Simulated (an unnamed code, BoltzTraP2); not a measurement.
## NaAgH2 (invented, alpha-NaFeO2 type): deformation potentials from strained cells

What does a small strain do to the gap and valleys of NaAgH2 (invented, alpha-NaFeO2 type)? The cell was relaxed beforehand at this level; its volume lies 29.3 % under that of the starting entry.

Program: the unnamed code. Level of theory: DFT LDA, scalar-relativistic, plane waves, PAW. Results are calculated unless marked as measured.

## 1. Starting point

Symmetry: R-3m, No. 166, trigonal system. The conventional cell has a = 3.121 Å, b = 3.121 Å, c = 15.431 Å, α = 90.00°, β = 90.00°, γ = 120.00°. Nearest to Na lie 6 H at 2.34 Å. Nearest to Ag lie 6 H at 2.10 Å. H has 3 Ag at 2.10 Å and 3 Na at 2.34 Å nearest. Farther neighbours are not listed.

## 2. Tight relaxation

The runs that follow take small differences, which need a base closer to rest than an ordinary relaxation gives.

The input, input.yaml:

```yaml
crystal:
  lattice:
    - [1.5602667212, 0.9008204115, 5.1437948164]
    - [-1.5602667212, 0.9008204115, 5.1437948164]
    - [0.0, -1.801640823, 5.1437948164]
  atoms:
    - { symbol: Na, position: [1.0, 0.0, 0.0] }
    - { symbol: Ag, position: [0.5, 0.5, 0.5] }
    - { symbol: H, position: [0.2369055112, 0.2369055112, 0.2369055112] }
    - { symbol: H, position: [0.7630944888, 0.7630944888, 0.7630944888] }
kpoints:
  mp_grid: { grid: [12, 12, 12] }
hamiltonian:
  xc: lda
scf:
  occupations: { method: fixed }
output:
  forces: true
  stress: true
  eigenvalues: true
relax:
  adjacent_minimum: "off"
  f_tol: 0.001
  max_steps: 60
  cell: { stress_tol: 0.01 }
```

Launch:

```sh
> dft run input.yaml --threads 2 --pin off --max-ram 5120MiB --backend cpu --events-out ev --progress --plain --runs-dir out
```

Numbers of over 12 decimals in the logs are rounded to 6 here.

Output:

```text
[...]
cell:  # Å, volume = 43.3782 Å³
    - [1.560267, 0.900820, 5.1437948164]
    - [-1.560267, 0.900820, 5.1437948164]
    - [0.0, -1.801641, 5.1437948164]
  atoms:
    - { symbol: Na, position: [1.0, 5.551115123125783e-17, 0.0] }
    - { symbol: Ag, position: [0.5, 0.5, 0.5] }
    - { symbol: H, position: [0.2369055112, 0.2369055112, 0.2369055112] }
    - { symbol: H, position: [0.7630944888, 0.7630944888, 0.7630944888] }
[key lines of the parts left out:]
SCF converged after 5 iterations
Free energy (F): -8955.713126 eV
Fermi energy:    9.021701 eV
P = ⅓ Tr σ = -0.0002 GPa (-0.002 kbar)
```

Elapsed: 2.8 s, on 2 threads of AMD EPYC 9R45, shared host; peak memory 0.49 GiB.

Little changed from the start: no atom moved by 0.005 Å and no cell edge by 0.1 %.

Numbers from this step:

```
free energy                         : -8955.7131 eV
pressure                            : -1.94e-4 GPa
energy per atom                     : -2238.9283 eV
volume per atom                     : 10.84 Å³
VBM k                               : 0, 0.25, -0.25
CBM k                               : 0.08333, -0.4167, -0.4167
gap on the ground-state mesh        : 1.542 eV
direct gap on the ground-state mesh : 1.626 eV
```

## 3. Curvature at the band edges

Central differences along 13 directions give the curvature at each extremum. Two step lengths are used, which the caption names.

input.yaml, the sections that differ from step 2:

```yaml
scf:
  occupations: { method: gaussian, width: 0.01 }
  n_extra_bands: 10
output:
  eigenvalues: true
  eigenstates:
    kpoints:
      - [0.12981253, -0.398079245, -0.397960956]
      - [0.131799123, -0.400065838, -0.397960956]
      - [0.13095949, -0.396932285, -0.400254876]
      - [0.136361813, -0.391529962, -0.391411673]
      - [0.132028287, -0.398672955, -0.399583003]
      - [0.13040624, -0.400295002, -0.396338909]
      - [0.135848306, -0.394852936, -0.393329914]
      - [0.126586221, -0.404115021, -0.402591998]
      [... 257 more points cut here ...]
checkpoint:
  read: start.run
  write: ck
  compress: false
  write_wavefunctions: false
  write_every: 100000
# crystal, kpoints, hamiltonian: as in step 2
# relax: removed
```

Output:

```text
[...]
Crystal: 4 atoms, lattice volume = 43.378 Å³
Basis set: ecut = 420 eV, 833 PW (Γ), FFT grids on a1−a3, a2−a3, a3
Bands: 25, of which v1, the nominal top of the filled ones, is band 15 counted from 1 (14 counted from 0)
Symmetry: 12 space group operations
[...]
k-points: 189 of 1728
[...]
--- Band table (eV; the first three rows and the last of 189) ---
  k-point 0: bands = [... 11 lower, 4.4075, 4.9381, 5.0678, 5.0678, 10.7842, 17.8166, 18.9216, 23.3459, ... 6 higher]
  k-point 1: bands = [... 11 lower, 4.4787, 4.6066, 5.0523, 5.7241, 10.9051, 17.4720, 18.3195, 22.0915, ... 6 higher]
  k-point 2: bands = [... 11 lower, 4.4572, 4.6784, 5.0115, 6.5273, 11.2753, 16.2468, 17.0456, 20.9826, ... 6 higher]
  k-point 188: bands = [... 11 lower, 4.4091, 4.4091, 5.0737, 5.0737, 13.4097, 16.0640, 18.8213, 20.5938, ... 6 higher]
[key lines of the parts left out:]
SCF converged after 6 iterations
Free energy (F): -8955.713126 eV
Fermi energy:    9.792684 eV
```

Elapsed: 2.6 s, on 2 threads; peak memory 0.49 GiB.

Numbers from this step:

```yaml
gap: 1.460 eV
least_direct_gap_at_the_extrema: 1.8 eV
```

Principal masses from central differences at 0.008 and 0.03 1/Å; none where several bands meet, where no mass tensor could be fitted or where the gap at the point is too small for a parabola. Band extrema:

```tsv
band	point	k1	k2	k3	valleys in the zone	degeneracy	E - E_VBM (eV)	direct gap there (eV)	m1 (m_e)	m2 (m_e)	m3 (m_e)	DOS mass of one valley (m_e)	conductivity mass (m_e)	non-parabolicity (1/eV)
conduction	(0.13,0.6,0.6)	0.1298	-0.3981	-0.398	6	1	1.46	1.8	0.205	0.759	1.28	0.584	0.43	-
conduction	(0.02,0.38,0.65)	0.0167	0.3754	-0.3495	12	1	1.522	1.939	0.251	0.539	3.33	0.767	0.489	-
conduction	Γ	0	0	0	1	1	1.756	5.716	0.276	1.37	1.37	0.804	0.59	-
valence	Γ-S_0 0.74	-5.00e-4	0.2556	-0.2562	6	1	0	2.901	0.31	0.44	18.3	1.36	0.54	-
valence	(0.08,0.3,-0.21)	0.0819	0.3011	-0.207	12	1	-0.0036	2.864	0.266	0.554	17.1	1.36	0.534	-
```

The refined gap is 1.460 eV, 82 meV under the value on the ground-state mesh, which misses an extremum.

## 4. Strained cell: uniform, +0.5 %

Uniform scaling of the cell gives the volume potentials and the stiffness against it.

The cell differs from the one that the last finished run ended in (a 5.450 → 5.477 Å, b 5.450 → 5.477 Å, c 5.450 → 5.477 Å).

The input, input.yaml:

```yaml
crystal:
  lattice:
    - [1.5680680548, 0.9053245136, 5.1695137905]
    - [-1.5680680548, 0.9053245136, 5.1695137905]
    - [0.0, -1.8106490271, 5.1695137905]
  atoms:
    - { symbol: Na, position: [1.0, 0.0, 0.0] }
    - { symbol: Ag, position: [0.5, 0.5, 0.5] }
    - { symbol: H, position: [0.2369055112, 0.2369055112, 0.2369055112] }
    - { symbol: H, position: [0.7630944888, 0.7630944888, 0.7630944888] }
kpoints:
  mp_grid: { grid: [9, 9, 9] }
hamiltonian:
  xc: lda
scf:
  occupations: { method: gaussian, width: 0.01 }
  n_extra_bands: 7
output:
  forces: true
  stress: true
  eigenvalues: true
  eigenstates:
    kpoints:
      - [-0.12981253, 0.398079245, 0.397960956]
      - [-0.12981253, 0.397960956, 0.398079245]
      - [0.398079245, -0.12981253, 0.397960956]
      - [0.397960956, -0.12981253, 0.398079245]
      - [0.398079245, 0.397960956, -0.12981253]
      - [0.397960956, 0.398079245, -0.12981253]
      - [-0.016719913, -0.375397291, 0.349542987]
      - [-0.016719913, 0.349542987, -0.375397291]
      - [-0.375397291, -0.016719913, 0.349542987]
      - [0.349542987, -0.016719913, -0.375397291]
      - [-0.375397291, 0.349542987, -0.016719913]
      - [0.349542987, -0.375397291, -0.016719913]
      - [0.0, 0.0, 0.0]
      - [0.000486626, -0.255619087, 0.256208003]
      - [0.000486626, 0.256208003, -0.255619087]
      - [-0.255619087, 0.000486626, 0.256208003]
      - [0.256208003, 0.000486626, -0.255619087]
      - [-0.255619087, 0.256208003, 0.000486626]
      - [0.256208003, -0.255619087, 0.000486626]
  write_potential: true
  volumetric_format: npy
relax:
  adjacent_minimum: "off"
  f_tol: 0.002
  max_steps: 30
```

Output:

```text
[...]
--- Relaxed structure (4 steps of the walk, 4 accepted, 0 SCFs on fresh bases) ---
  F+E_penalty+E_count = -8955.71132327 eV   max|allowed force component| = 2.040e-4 eV/Å
  atoms:
    - { symbol: Na, position: [1.0, 0.0, 0.0] }
    - { symbol: Ag, position: [0.5, 0.5, 0.500000] }
    - { symbol: H, position: [0.236456, 0.236456, 0.236456] }
    - { symbol: H, position: [0.763544, 0.763544, 0.763544] }
[key lines of the parts left out:]
SCF converged after 3 iterations
Free energy (F): -8955.711323 eV
Fermi energy:    9.564000 eV
P = ⅓ Tr σ = -0.8607 GPa (-8.607 kbar)
```

The job ended after 2.8 s (2 threads; peak memory 0.44 GiB; 5.2 s of CPU time).

Relaxation path:

```tsv
step	energy less that of the first step (eV)	largest force component (eV/Å)
1	0.0000	0.0207
2	0.0000	0.0191
3	-0.0001	0.0002
4	-0.0001	0.0002
```

Forces are held to the 12 operations that the run works with; a distortion that breaks them can't arise in this run.

Final coordinates:

```cif
data_structure
_symmetry_space_group_name_H-M 'P 1'
_symmetry_Int_Tables_number 1
_cell_length_a 5.4774
_cell_length_b 5.4774
_cell_length_c 5.4774
_cell_angle_alpha 33.270
_cell_angle_beta 33.270
_cell_angle_gamma 33.270
_cell_volume 44.03
loop_
_atom_site_label
_atom_site_type_symbol
_atom_site_fract_x
_atom_site_fract_y
_atom_site_fract_z
_atom_site_occupancy
Na1 Na 0.00000 0.00000 0.00000 1
Ag2 Ag 0.50000 0.50000 0.50000 1
H3 H 0.23646 0.23646 0.23646 1
H4 H 0.76354 0.76354 0.76354 1
```

From the run's Fermi level; bands 1 to 15 are filled. Levels at the listed points:

```tsv
k1	k2	k3	band 13 (eV)	band 14 (eV)	band 15 (eV)	band 16 (eV)	band 17 (eV)	band 18 (eV)
-0.1298	0.3981	0.398	-4.899	-4.122	-1.083	0.7129	1.697	7.43
-0.1298	0.398	0.3981	-4.899	-4.122	-1.083	0.7129	1.697	7.43
0.3981	-0.1298	0.398	-4.899	-4.122	-1.083	0.7129	1.697	7.43
0.398	-0.1298	0.3981	-4.899	-4.122	-1.083	0.7129	1.697	7.43
0.3981	0.398	-0.1298	-4.899	-4.122	-1.083	0.7129	1.697	7.43
0.398	0.3981	-0.1298	-4.899	-4.122	-1.083	0.7129	1.697	7.43
-0.0167	-0.3754	0.3495	-4.927	-2.172	-1.157	0.7626	2.269	3.931
-0.0167	0.3495	-0.3754	-4.927	-2.172	-1.157	0.7626	2.269	3.931
-0.3754	-0.0167	0.3495	-4.927	-2.172	-1.157	0.7626	2.269	3.931
0.3495	-0.0167	-0.3754	-4.927	-2.172	-1.157	0.7626	2.269	3.931
-0.3754	0.3495	-0.0167	-4.927	-2.172	-1.157	0.7626	2.269	3.931
0.3495	-0.3754	-0.0167	-4.927	-2.172	-1.157	0.7626	2.269	3.931
0	0	0	-4.769	-4.669	-4.669	0.9945	7.966	9.058
5.00e-4	-0.2556	0.2562	-5.017	-3.319	-0.7402	2.123	2.925	3.693
5.00e-4	0.2562	-0.2556	-5.017	-3.319	-0.7402	2.123	2.925	3.693
-0.2556	5.00e-4	0.2562	-5.017	-3.319	-0.7402	2.123	2.925	3.693
0.2562	5.00e-4	-0.2556	-5.017	-3.319	-0.7402	2.123	2.925	3.693
-0.2556	0.2562	5.00e-4	-5.017	-3.319	-0.7402	2.123	2.925	3.693
0.2562	-0.2556	5.00e-4	-5.017	-3.319	-0.7402	2.123	2.925	3.693
```

The pressure is -0.86 GPa.

## 5. Strained cell: uniform, -0.5 %

The same strain reversed: the difference of the two runs gives the linear term.

The cell differs from the one that the last finished run ended in (a 5.477 → 5.423 Å, b 5.477 → 5.423 Å, c 5.477 → 5.423 Å).

Edit input.yaml of step 4 so:

```diff
@@ -2,5 +2,5 @@
   lattice:
-    - [1.5680680548, 0.9053245136, 5.1695137905]
-    - [-1.5680680548, 0.9053245136, 5.1695137905]
-    - [0.0, -1.8106490271, 5.1695137905]
+    - [1.5524653876, 0.8963163094, 5.1180758423]
+    - [-1.5524653876, 0.8963163094, 5.1180758423]
+    - [0.0, -1.7926326189, 5.1180758423]
   atoms:
```

Output:

```text
[...]
Crystal: 4 atoms, lattice volume = 42.731 Å³
Basis set: ecut = 420 eV, 827 PW (Γ), FFT grids on a1−a2, a2, −a2+a3
Bands: 22, of which v1, the nominal top of the filled ones, is band 15 counted from 1 (14 counted from 0)
Symmetry: 12 space group operations
[...]
k-points: 85 of 729
[...]
--- Relaxed structure (4 steps of the walk, 4 accepted, 0 SCFs on fresh bases) ---
  F+E_penalty+E_count = -8955.71127289 eV   max|allowed force component| = 2.346e-4 eV/Å
  atoms:
    - { symbol: Na, position: [1.0, 5.551115123125783e-17, 5.551115123125783e-17] }
    - { symbol: Ag, position: [0.500000, 0.500000, 0.5] }
    - { symbol: H, position: [0.237353, 0.237353, 0.237353] }
    - { symbol: H, position: [0.762647, 0.762647, 0.762647] }
[key lines of the parts left out:]
SCF converged after 3 iterations
Free energy (F): -8955.711273 eV
Fermi energy:    10.006757 eV
P = ⅓ Tr σ = 0.9223 GPa (9.223 kbar)
```

Elapsed: 2.6 s, on 2 threads; peak memory 0.43 GiB.

Relaxation path:

```tsv
step	energy less that of the first step (eV)	largest force component (eV/Å)
1	0.0000	0.0222
2	0.0000	0.0205
3	-0.0002	0.0002
4	-0.0002	0.0002
```

The run keeps the 12 symmetry operations that it works with, so distortions that break them were not tested.

Final coordinates:

```cif
data_structure
_symmetry_space_group_name_H-M 'P 1'
_symmetry_Int_Tables_number 1
_cell_length_a 5.4229
_cell_length_b 5.4229
_cell_length_c 5.4229
_cell_angle_alpha 33.270
_cell_angle_beta 33.270
_cell_angle_gamma 33.270
_cell_volume 42.73
loop_
_atom_site_label
_atom_site_type_symbol
_atom_site_fract_x
_atom_site_fract_y
_atom_site_fract_z
_atom_site_occupancy
Na1 Na 0.00000 0.00000 0.00000 1
Ag2 Ag 0.50000 0.50000 0.50000 1
H3 H 0.23735 0.23735 0.23735 1
H4 H 0.76265 0.76265 0.76265 1
```

From the run's Fermi level; bands 1 to 15 are filled. Levels at the listed points:

```tsv
k1	k2	k3	band 13 (eV)	band 14 (eV)	band 15 (eV)	band 16 (eV)	band 17 (eV)	band 18 (eV)
-0.1298	0.3981	0.398	-5.004	-4.189	-1.106	0.6991	1.671	7.556
-0.1298	0.398	0.3981	-5.004	-4.189	-1.106	0.6991	1.671	7.556
0.3981	-0.1298	0.398	-5.004	-4.189	-1.106	0.6991	1.671	7.556
0.398	-0.1298	0.3981	-5.004	-4.189	-1.106	0.6991	1.671	7.556
0.3981	0.398	-0.1298	-5.004	-4.189	-1.106	0.6991	1.671	7.556
0.398	0.3981	-0.1298	-5.004	-4.189	-1.106	0.6991	1.671	7.556
-0.0167	-0.3754	0.3495	-5.037	-2.219	-1.185	0.7736	2.256	3.976
-0.0167	0.3495	-0.3754	-5.037	-2.219	-1.185	0.7736	2.256	3.976
-0.3754	-0.0167	0.3495	-5.037	-2.219	-1.185	0.7736	2.256	3.976
0.3495	-0.0167	-0.3754	-5.037	-2.219	-1.185	0.7736	2.256	3.976
-0.3754	0.3495	-0.0167	-5.037	-2.219	-1.185	0.7736	2.256	3.976
0.3495	-0.3754	-0.0167	-5.037	-2.219	-1.185	0.7736	2.256	3.976
0	0	0	-4.921	-4.762	-4.762	1.007	8.101	9.221
5.00e-4	-0.2556	0.2562	-5.135	-3.375	-0.7688	2.169	2.915	3.688
5.00e-4	0.2562	-0.2556	-5.135	-3.375	-0.7688	2.169	2.915	3.688
-0.2556	5.00e-4	0.2562	-5.135	-3.375	-0.7688	2.169	2.915	3.688
0.2562	5.00e-4	-0.2556	-5.135	-3.375	-0.7688	2.169	2.915	3.688
-0.2556	0.2562	5.00e-4	-5.135	-3.375	-0.7688	2.169	2.915	3.688
0.2562	-0.2556	5.00e-4	-5.135	-3.375	-0.7688	2.169	2.915	3.688
```

The pressure is 0.92 GPa.

From the first step to the last the energy fell by 0.000 eV, and the largest move was 0.007 Å (H4 and 1 other atom alike).

## 6. Strained cell: along x, +0.5 %

A stretch along x gives the potentials and stresses for that axis.

Edit input.yaml of step 5 so:

```diff
@@ -2,5 +2,5 @@
   lattice:
-    - [1.5524653876, 0.8963163094, 5.1180758423]
-    - [-1.5524653876, 0.8963163094, 5.1180758423]
-    - [0.0, -1.7926326189, 5.1180758423]
+    - [1.5680680548, 0.9008204115, 5.1437948164]
+    - [-1.5680680548, 0.9008204115, 5.1437948164]
+    - [0.0, -1.801640823, 5.1437948164]
   atoms:
```

Output:

```text
[...]
Crystal: 4 atoms, lattice volume = 43.595 Å³
Basis set: ecut = 420 eV, 837 PW (Γ), FFT grids on a1−a2, a2, −a2+a3
Bands: 22, of which v1, the nominal top of the filled ones, is band 15 counted from 1 (14 counted from 0)
Symmetry: 4 space group operations
[...]
k-points: 205 of 729
[...]
--- Relaxed structure (3 steps of the walk, 3 accepted, 0 SCFs on fresh bases) ---
  F+E_penalty+E_count = -8955.71286056 eV   max|allowed force component| = 1.879e-3 eV/Å
  atoms:
    - { symbol: Na, position: [1.0, 0.0, 5.551115123125783e-17] }
    - { symbol: Ag, position: [0.5, 0.5, 0.5] }
    - { symbol: H, position: [0.237531, 0.237531, 0.234987] }
    - { symbol: H, position: [0.762469, 0.762469, 0.765013] }
[key lines of the parts left out:]
SCF converged after 5 iterations
Free energy (F): -8955.712861 eV
Fermi energy:    9.716649 eV
P = ⅓ Tr σ = -0.2851 GPa (-2.851 kbar)
```

Run time: 4.6 s. Hardware: 2 threads; peak memory 0.51 GiB.

Step by step:

```tsv
step	energy less that of the first step (eV)	largest force component (eV/Å)
1	0.0000	0.0093
2	0.0000	0.0086
3	-0.0001	0.0019
```

Forces are held to the 4 operations that the run works with; a distortion that breaks them can't arise in this run.

The relaxed structure:

```
Na Ag H
1.0
     1.56807    0.90082    5.14379
    -1.56807    0.90082    5.14379
     0.00000   -1.80164    5.14379
Na Ag H
1 1 2
Cartesian
  1.5681 0.9008 5.1438
  0.0000 0.0000 7.7157
  0.0000 0.0046 3.6523
  0.0000 -0.0046 11.7790
```

From the run's Fermi level; bands 1 to 15 are filled. Levels at the listed points:

```tsv
k1	k2	k3	band 13 (eV)	band 14 (eV)	band 15 (eV)	band 16 (eV)	band 17 (eV)	band 18 (eV)
-0.1298	0.3981	0.398	-4.941	-4.159	-1.119	0.6837	1.678	7.466
-0.1298	0.398	0.3981	-4.941	-4.159	-1.119	0.6837	1.678	7.466
0.3981	-0.1298	0.398	-4.941	-4.159	-1.119	0.6837	1.678	7.466
0.398	-0.1298	0.3981	-4.941	-4.159	-1.119	0.6837	1.678	7.466
0.3981	0.398	-0.1298	-4.95	-4.153	-1.065	0.7171	1.694	7.515
0.398	0.3981	-0.1298	-4.95	-4.153	-1.065	0.7171	1.694	7.515
-0.0167	-0.3754	0.3495	-4.974	-2.2	-1.184	0.7435	2.248	3.939
-0.0167	0.3495	-0.3754	-4.974	-2.199	-1.187	0.7437	2.247	3.942
-0.3754	-0.0167	0.3495	-4.974	-2.2	-1.184	0.7435	2.248	3.939
0.3495	-0.0167	-0.3754	-4.974	-2.199	-1.187	0.7437	2.247	3.942
-0.3754	0.3495	-0.0167	-4.973	-2.202	-1.162	0.7496	2.268	3.922
0.3495	-0.3754	-0.0167	-4.973	-2.202	-1.162	0.7496	2.268	3.922
0	0	0	-4.812	-4.713	-4.71	1.015	7.98	9.107
5.00e-4	-0.2556	0.2562	-5.065	-3.35	-0.7457	2.107	2.912	3.7
5.00e-4	0.2562	-0.2556	-5.065	-3.35	-0.7456	2.107	2.913	3.699
-0.2556	5.00e-4	0.2562	-5.065	-3.35	-0.7457	2.107	2.912	3.7
0.2562	5.00e-4	-0.2556	-5.065	-3.35	-0.7456	2.107	2.913	3.699
-0.2556	0.2562	5.00e-4	-5.068	-3.355	-0.7789	2.14	2.91	3.683
0.2562	-0.2556	5.00e-4	-5.068	-3.355	-0.7789	2.14	2.91	3.683
```

(Part 1 of 2 ends here.)

[Launcher and loader lines and one remark on files are left out of these logs.]

[Logs are printed without paths, hosts, clocks, repeated set-up lines and the standing remarks that a program may print on its own settings, such as how far it seeks lower states.]

[Hosts, paths, dates, database ids (printed as entryN), source tags and the programs' standing remarks are cut or masked in the printed files.]
